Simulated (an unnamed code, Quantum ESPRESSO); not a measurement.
# Work function of Au(111), 5 layers, part 3 of 6

How much energy does it take to lift an electron out of Au(111), 5 layers, and how far do the settings matter?

Quantum ESPRESSO 7.5; plane-wave DFT, PBE, GBRV ultrasoft pseudopotentials; cross-check by the unnamed code with PAW datasets.

So far. Step 5 (Macroscopic average): Where the running mean is not flat inside, average.x's window, rounded to the grid, doesn't match the spacings there. Step 6 (Density by pp.x): The density integrates to 55.000 electrons, as the 55 of the input ask.

## 7. Projected density of states

projwfc.x splits the states by atom and orbital; the spilling says how much the atomic basis misses.

File pdos.in:

```
&projwfc
  prefix = 'scf'
  outdir = './out'
  filpdos = 'pdos'
  Emin = -3.672
  Emax = 8.328
  DeltaE = 0.1
  ngauss = 0
  degauss = 0.01
/
```

On the command line:

```sh
$ OMP_NUM_THREADS=1 mpirun -n 4 projwfc.x -in pdos.in > pdos.out
```

Output:

```text
[banner, memory and clock lines left out]
Program PROJWFC v.7.5 starts

          URL

     ./out/scf.save/

     IMPORTANT: XC functional enforced from input :
     Exchange-correlation= PBE
                           (   1   4   3   4   0   0   0)
     Any further DFT definition will be discarded
     Please, verify this is what you really want

     Check: negative core charge=   -0.000006

     negative rho (up, down):  7.215E-05 0.000E+00

     Gaussian broadening (read from input): ngauss,degauss=   0    0.010000

     Calling projwave ....
     one sub-group per band group will be used

     linear algebra parallelized on   4 procs

  Problem Sizes
  natomwfc =           45
  nx       =           23
  nbnd     =           34
  nkstot   =           19
  npwx     =         1353
  nkb      =          125

     Atomic states used for projection
     (read from pseudopotential files):

     state #   1: atom   1 (Au ), wfc  1 (l=2 m= 1)
     state #   2: atom   1 (Au ), wfc  1 (l=2 m= 2)
     state #   3: atom   1 (Au ), wfc  1 (l=2 m= 3)
     state #   4: atom   1 (Au ), wfc  1 (l=2 m= 4)
     state #   5: atom   1 (Au ), wfc  1 (l=2 m= 5)
     state #   6: atom   1 (Au ), wfc  2 (l=0 m= 1)
     state #   7: atom   1 (Au ), wfc  3 (l=1 m= 1)
     state #   8: atom   1 (Au ), wfc  3 (l=1 m= 2)
     state #   9: atom   1 (Au ), wfc  3 (l=1 m= 3)
     state #  10: atom   2 (Au ), wfc  1 (l=2 m= 1)
     state #  11: atom   2 (Au ), wfc  1 (l=2 m= 2)
     state #  12: atom   2 (Au ), wfc  1 (l=2 m= 3)
     state #  13: atom   2 (Au ), wfc  1 (l=2 m= 4)
     state #  14: atom   2 (Au ), wfc  1 (l=2 m= 5)
     state #  15: atom   2 (Au ), wfc  2 (l=0 m= 1)
     state #  16: atom   2 (Au ), wfc  3 (l=1 m= 1)
     state #  17: atom   2 (Au ), wfc  3 (l=1 m= 2)
     state #  18: atom   2 (Au ), wfc  3 (l=1 m= 3)
     state #  19: atom   3 (Au ), wfc  1 (l=2 m= 1)
     state #  20: atom   3 (Au ), wfc  1 (l=2 m= 2)
     state #  21: atom   3 (Au ), wfc  1 (l=2 m= 3)
     state #  22: atom   3 (Au ), wfc  1 (l=2 m= 4)
     state #  23: atom   3 (Au ), wfc  1 (l=2 m= 5)
     state #  24: atom   3 (Au ), wfc  2 (l=0 m= 1)
     state #  25: atom   3 (Au ), wfc  3 (l=1 m= 1)
     state #  26: atom   3 (Au ), wfc  3 (l=1 m= 2)
     state #  27: atom   3 (Au ), wfc  3 (l=1 m= 3)
     state #  28: atom   4 (Au ), wfc  1 (l=2 m= 1)
     state #  29: atom   4 (Au ), wfc  1 (l=2 m= 2)
     state #  30: atom   4 (Au ), wfc  1 (l=2 m= 3)
     state #  31: atom   4 (Au ), wfc  1 (l=2 m= 4)
     state #  32: atom   4 (Au ), wfc  1 (l=2 m= 5)
     state #  33: atom   4 (Au ), wfc  2 (l=0 m= 1)
     state #  34: atom   4 (Au ), wfc  3 (l=1 m= 1)
     state #  35: atom   4 (Au ), wfc  3 (l=1 m= 2)
     state #  36: atom   4 (Au ), wfc  3 (l=1 m= 3)
     state #  37: atom   5 (Au ), wfc  1 (l=2 m= 1)
     state #  38: atom   5 (Au ), wfc  1 (l=2 m= 2)
     state #  39: atom   5 (Au ), wfc  1 (l=2 m= 3)
     state #  40: atom   5 (Au ), wfc  1 (l=2 m= 4)
     state #  41: atom   5 (Au ), wfc  1 (l=2 m= 5)
     state #  42: atom   5 (Au ), wfc  2 (l=0 m= 1)
     state #  43: atom   5 (Au ), wfc  3 (l=1 m= 1)
     state #  44: atom   5 (Au ), wfc  3 (l=1 m= 2)
     state #  45: atom   5 (Au ), wfc  3 (l=1 m= 3)

[... projections of each state ...]
Lowdin Charges:

     Atom #   1: total charge =  10.9864, s =  0.5272,
     Atom #   1: total charge =  10.9864, p =  0.8015, pz=  0.1631, px=  0.3192, py=  0.3192,
     Atom #   1: total charge =  10.9864, d =  9.6577, dz2=  1.9358, dxz=  1.9544, dyz=  1.9544, dx2-y2=  1.9065, dxy=  1.9065,
     Atom #   2: total charge =  10.9918, s =  0.4179,
     Atom #   2: total charge =  10.9918, p =  0.9332, pz=  0.3108, px=  0.3112, py=  0.3112,
     Atom #   2: total charge =  10.9918, d =  9.6406, dz2=  1.9040, dxz=  1.9541, dyz=  1.9541, dx2-y2=  1.9142, dxy=  1.9142,
     Atom #   3: total charge =  10.9994, s =  0.4090,
     Atom #   3: total charge =  10.9994, p =  0.9549, pz=  0.3136, px=  0.3206, py=  0.3206,
     Atom #   3: total charge =  10.9994, d =  9.6355, dz2=  1.8993, dxz=  1.9509, dyz=  1.9509, dx2-y2=  1.9172, dxy=  1.9172,
     Atom #   4: total charge =  10.9918, s =  0.4179,
     Atom #   4: total charge =  10.9918, p =  0.9332, pz=  0.3108, px=  0.3112, py=  0.3112,
     Atom #   4: total charge =  10.9918, d =  9.6406, dz2=  1.9040, dxz=  1.9541, dyz=  1.9541, dx2-y2=  1.9142, dxy=  1.9142,
     Atom #   5: total charge =  10.9864, s =  0.5272,
     Atom #   5: total charge =  10.9864, p =  0.8015, pz=  0.1631, px=  0.3192, py=  0.3192,
     Atom #   5: total charge =  10.9864, d =  9.6577, dz2=  1.9358, dxz=  1.9544, dyz=  1.9544, dx2-y2=  1.9065, dxy=  1.9065,
     Spilling Parameter:   0.0008
```

Hardware: 4 MPI ranks of Intel Xeon Platinum 8259CL at 2.50GHz (Skylake/Cascade Lake), shared host.

This step gave:

- spilling of the projection: 8.00e-4

Projected DOS an atom over height of the atomic layer and energy from the Fermi level. Columns are the atomic layers from the bottom up.

Values in states/eV, 22 rows by 5 columns, each cell a mean:
```
0.44 0.32 0.45 0.32 0.44
0.34 0.21 0.20 0.21 0.34
0.40 0.37 0.18 0.37 0.40
0.25 0.33 0.44 0.33 0.25
0.47 0.20 0.26 0.20 0.47
0.30 0.21 0.17 0.21 0.30
0.51 0.35 0.44 0.35 0.51
1.47 1.38 1.29 1.38 1.47
3.31 2.44 2.29 2.44 3.31
3.13 2.10 1.64 2.10 3.13
2.62 1.62 2.31 1.62 2.62
2.65 2.15 1.76 2.15 2.65
2.79 2.23 2.72 2.23 2.79
1.97 2.47 2.16 2.47 1.97
1.85 2.37 2.64 2.37 1.85
1.10 1.81 1.38 1.81 1.10
1.51 2.09 1.71 2.09 1.51
0.62 1.68 1.96 1.68 0.62
0.32 1.01 1.19 1.01 0.32
0.20 0.45 0.52 0.45 0.20
0.07 0.15 0.17 0.15 0.07
0.06 0.15 0.18 0.15 0.06
```
Columns: height of the atomic layer (Å) from 7.74 to 17.7; rows upwards: energy from the Fermi level (eV) from -8.00 to 1.50.

The atomic orbitals miss 0.1 % of the occupied states; for empty states the projections can miss much more.

## 8. Self-consistent run: open boundaries by the effective screening medium

Open boundaries by another road: assume_isolated = 'esm' with bc1, the slab centred on z = 0.

File esm.in:

```
&control
  prefix = 'esm'
  outdir = './out'
  pseudo_dir = './pseudo'
  calculation = 'scf'
  tprnfor = .true.
/
&system
  ibrav = 0
  nat = 5
  ntyp = 1
  ecutwfc = 40
  ecutrho = 200
  occupations = 'smearing'
  smearing = 'mv'
  degauss = 0.02
  assume_isolated = 'esm'
  esm_bc = 'bc1'
/
&electrons
  conv_thr = 1e-07
  mixing_beta = 0.4
  electron_maxstep = 120
  mixing_mode = 'local-TF'
/
ATOMIC_SPECIES
  Au  196.9666  au_pbe_v1.uspp.F.UPF
CELL_PARAMETERS angstrom
  2.88499566724111 0.00000000000000 0.00000000000000
  1.44249783362056 2.49847953763884 0.00000000000000
  0.00000000000000 0.00000000000000 25.42235639317470
ATOMIC_POSITIONS crystal
  Au  0.666666666700 0.666666666700 -0.195711605000
  Au  0.000000000000 0.000000000000 -0.096857963000
  Au  0.333333333300 0.333333333300 0.000000000000
  Au  0.666666666700 0.666666666700 0.096857963000
  Au  0.000000000000 0.000000000000 0.195711605000
K_POINTS automatic
  12 12 1 0 0 0
```

On the command line:

```sh
$ OMP_NUM_THREADS=1 mpirun -n 4 pw.x -nk 4 -in esm.in > esm.out
```

Output:

```text
[banner, memory and clock lines left out]
Program PWSCF v.7.5 starts
[citation notice left out]

[...]
Message from routine setup:
[...]
bravais-lattice index     =            0
     lattice parameter (alat)  =       5.4519  a.u.
     unit-cell volume          =    1236.6117 (a.u.)^3
     number of atoms/cell      =            5
     number of atomic types    =            1
     number of electrons       =        55.00
     number of Kohn-Sham states=           34
     kinetic-energy cutoff     =      40.0000  Ry
     charge density cutoff     =     200.0000  Ry
     scf convergence threshold =      1.0E-07
     mixing beta               =       0.4000
     number of iterations used =            8  local-TF  mixing
     Exchange-correlation= SLA  PW   PBE  PBE
                           (   1   4   3   4   0   0   0)

     Effective Screening Medium Method
     Boundary Conditions: Vacuum-Slab-Vacuum
     total charge in unit cell        =   0.0000
     grid points for fit at edges     =        4

[...]
PseudoPot. # 1 for Au read from file:
     ./pseudo/au_pbe_v1.uspp.F.UPF
     Pseudo is Ultrasoft + core correction, Zval = 11.0
     Generated by new atomic code, or converted to UPF format
     Using radial grid of  985 points,  7 beta functions with:
                l(1) =   0
                l(2) =   0
                l(3) =   1
                l(4) =   1
                l(5) =   2
                l(6) =   2
                l(7) =   3
     Q(r) pseudized with  6 coefficients,  rinner =    1.900   1.900   1.900
                                                       1.900   1.900   1.900
                                                       1.900

     atomic species   valence    mass     pseudopotential
     Au               11.00   196.96660     Au( 1.00)

     12 Sym. Ops., with inversion, found ( 6 have fractional translation)

[...]
number of k points=    19  Marzari-Vanderbilt smearing, width (Ry)=  0.0200
[...]
Dense  grid:    59221 G-vectors     FFT dimensions: (  27,  27, 225)

     Smooth grid:    41965 G-vectors     FFT dimensions: (  24,  24, 200)

     Check: negative core charge=   -0.000006

     Initial potential from superposition of free atoms

     starting charge      54.9994, renormalised to      55.0000

     negative rho (up, down):  4.630E-05 0.000E+00
     Starting wfcs are   45 randomized atomic wfcs

     Self-consistent Calculation

     iteration #  1     ecut=    40.00 Ry     beta= 0.40
     Davidson diagonalization with overlap
     ethr =  1.00E-02,  avg # of iterations =  7.4

     Threshold (ethr) on eigenvalues was too large:
     Diagonalizing with lowered threshold

     Davidson diagonalization with overlap
     ethr =  4.53E-04,  avg # of iterations =  5.8

     negative rho (up, down):  2.095E-03 0.000E+00

     total energy              =    -574.88587878 Ry
     estimated scf accuracy    <       0.27384894 Ry

     iteration #  2     ecut=    40.00 Ry     beta= 0.40
[...]
negative rho (up, down):  8.323E-03 0.000E+00

[...]
total energy              =    -574.84330042 Ry
     estimated scf accuracy    <       0.12225469 Ry

     iteration #  3     ecut=    40.00 Ry     beta= 0.40
[...]
c_bands:  1 eigenvalues not converged
     c_bands:  2 eigenvalues not converged
     c_bands:  1 eigenvalues not converged
[...]
negative rho (up, down):  8.208E-03 0.000E+00

[...]
total energy              =    -574.87887219 Ry
     estimated scf accuracy    <       0.00313622 Ry

     iteration #  4     ecut=    40.00 Ry     beta= 0.40
[...]
c_bands:  1 eigenvalues not converged
     c_bands:  1 eigenvalues not converged
     c_bands:  2 eigenvalues not converged
     c_bands:  3 eigenvalues not converged
     c_bands:  2 eigenvalues not converged
[...]
negative rho (up, down):  7.838E-03 0.000E+00

[...]
total energy              =    -574.89494722 Ry
     estimated scf accuracy    <       0.00455315 Ry

     iteration #  5     ecut=    40.00 Ry     beta= 0.40
[...]
c_bands:  2 eigenvalues not converged
[...]
negative rho (up, down):  5.525E-03 0.000E+00

[...]
total energy              =    -574.89430053 Ry
     estimated scf accuracy    <       0.00347731 Ry

     iteration #  6     ecut=    40.00 Ry     beta= 0.40
[...]
c_bands:  1 eigenvalues not converged
[...]
negative rho (up, down):  3.550E-03 0.000E+00

[...]
total energy              =    -574.89404824 Ry
     estimated scf accuracy    <       0.00102322 Ry

[...]
iteration # 17     ecut=    40.00 Ry     beta= 0.40
[...]
negative rho (up, down):  7.596E-05 0.000E+00

[...]
total energy              =    -574.89600321 Ry
     estimated scf accuracy    <       0.00000016 Ry

     iteration # 18     ecut=    40.00 Ry     beta= 0.40
[...]
negative rho (up, down):  8.378E-05 0.000E+00

[...]
total energy              =    -574.89599809 Ry
     estimated scf accuracy    <       0.00000011 Ry

     iteration # 19     ecut=    40.00 Ry     beta= 0.40
[...]
negative rho (up, down):  7.710E-05 0.000E+00

[...]
total energy              =    -574.89600256 Ry
     estimated scf accuracy    <       0.00000014 Ry

     iteration # 20     ecut=    40.00 Ry     beta= 0.40
[...]
negative rho (up, down):  7.069E-05 0.000E+00

[...]
End of self-consistent calculation

          k = 0.0000 0.0000 0.0000 (  5401 PWs)   bands (ev):

   -14.4373 -13.6242 -12.7768 -12.2407 -12.2306 -10.0755  -9.9277  -9.7628
    -9.7628  -9.6506  -9.6506  -9.6264  -9.6264  -9.4805  -9.1798  -9.1798
    -9.1772  -9.1772  -8.4307  -8.3454  -8.3454  -8.1335  -8.1335  -7.7748
    -7.7748  -7.4078  -7.4078  -7.3018  -7.3018  -6.2885  -5.3353  -1.4748
    -0.7933  -0.6182

          k = 0.0000 0.0962 0.0000 (  5377 PWs)   bands (ev):

   -14.2231 -13.4123 -12.5672 -12.0474 -12.0251 -10.0842 -10.0145  -9.8603
    -9.7343  -9.6437  -9.6275  -9.5369  -9.5337  -9.4908  -9.2720  -9.2302
    -9.0584  -9.0466  -8.8345  -8.4441  -8.4194  -8.1440  -8.0864  -7.7849
    -7.7543  -7.6739  -7.4170  -7.3018  -7.2929  -5.8863  -4.7380  -1.3603
    -0.6326  -0.4562

[...]
the Fermi energy is    -5.3294 ev

!    total energy              =    -574.89600684 Ry
     estimated scf accuracy    <       0.00000001 Ry
     smearing contrib. (-TS)   =      -0.00020476 Ry
     internal energy E=F+TS    =    -574.89580209 Ry

     The total energy is F=E-TS. E is the sum of the following terms:
     one-electron contribution =   11440.28919387 Ry
     hartree contribution      =   -5692.83840400 Ry
     xc contribution           =    -311.06493266 Ry
     ewald contribution        =   -6011.28165929 Ry

     convergence has been achieved in  20 iterations

     negative rho (up, down):  7.069E-05 0.000E+00

     Forces acting on atoms (cartesian axes, Ry/au):

     atom    1 type  1   force =     0.00000000    0.00000000    0.00005660
     atom    2 type  1   force =     0.00000000    0.00000000    0.00011981
     atom    3 type  1   force =     0.00000000    0.00000000    0.00000000
     atom    4 type  1   force =     0.00000000    0.00000000   -0.00011981
     atom    5 type  1   force =     0.00000000    0.00000000   -0.00005660

     Total force =     0.000187     Total SCF correction =     0.000701
     SCF correction compared to forces is large: reduce conv_thr to get better values

[...]
```

Numbers from this step:

* Fermi energy: -5.329 eV
* vacuum line at the lower end of the cell, over the Fermi level: 5.329 eV
* vacuum line at the upper end of the cell, over the Fermi level: 5.329 eV

The potential energy, planar mean oscillates, so the rows of the table below give means over windows of 1.24 Å about each position, cut where the curve ends. Its maxima inside the range that stand out by 2 % of the span (Å: eV): -5.0: -1.66, -3.7: 1.55, -2.5: -2.11, -1.2: 1.11, 0.0: -2.07, 1.2: 1.11, 2.5: -2.11, 3.7: 1.55, 5.0: -1.66. Its minima: -5.4: -2.32, -4.5: -2.44, -2.9: -2.85, -2.0: -2.87, -0.5: -2.87, 0.5: -2.87, 2.0: -2.87, 2.9: -2.85, 4.5: -2.44, 5.4: -2.32.

Electrostatic potential energy of an electron; zero at the Fermi level. The potential energy, planar mean by z; means over each step:

z (Å), potential energy, planar mean (eV) and a bar from the least value:
```
   -12.03       5.33 ##############################
   -10.79       5.33 ##############################
    -9.55       5.33 ##############################
    -8.31       5.32 ##############################
    -7.07       5.04 #############################
    -5.83       0.42 ##########
    -4.59      -1.63 ##
    -3.35      -0.65 ######
    -2.11      -2.13 
    -0.87      -0.89 #####
     0.37      -2.08 
     1.61      -0.92 #####
     2.85      -2.03 
     4.09      -0.43 #######
     5.33      -1.54 ##
     6.57       4.13 #########################
     7.81       5.29 ##############################
     9.05       5.33 ##############################
    10.29       5.33 ##############################
    11.53       5.33 ##############################
```

The vacuum levels are read from the outermost 0.7 Å of the cell on either side.

The run needed 20 iterations to bring the estimated error under 1e-07 Ry.

The upper level is 5.329 eV against 5.330 eV from the periodic run.

(Continued in part 4 of 6.)

[Logs are printed without paths, hosts, clocks, repeated set-up lines and the standing remarks that a program may print on its own settings, such as how far it seeks lower states.]

[Hosts, paths, dates, database ids (printed as entryN), source tags and the programs' standing remarks are cut or masked in the printed files.]

[Maps of the electrostatic potential energy from the unnamed code leave out the sawtooth potential of an applied field or a dipole correction, so their vacuum need not be flat; planar profiles and work functions include it.]
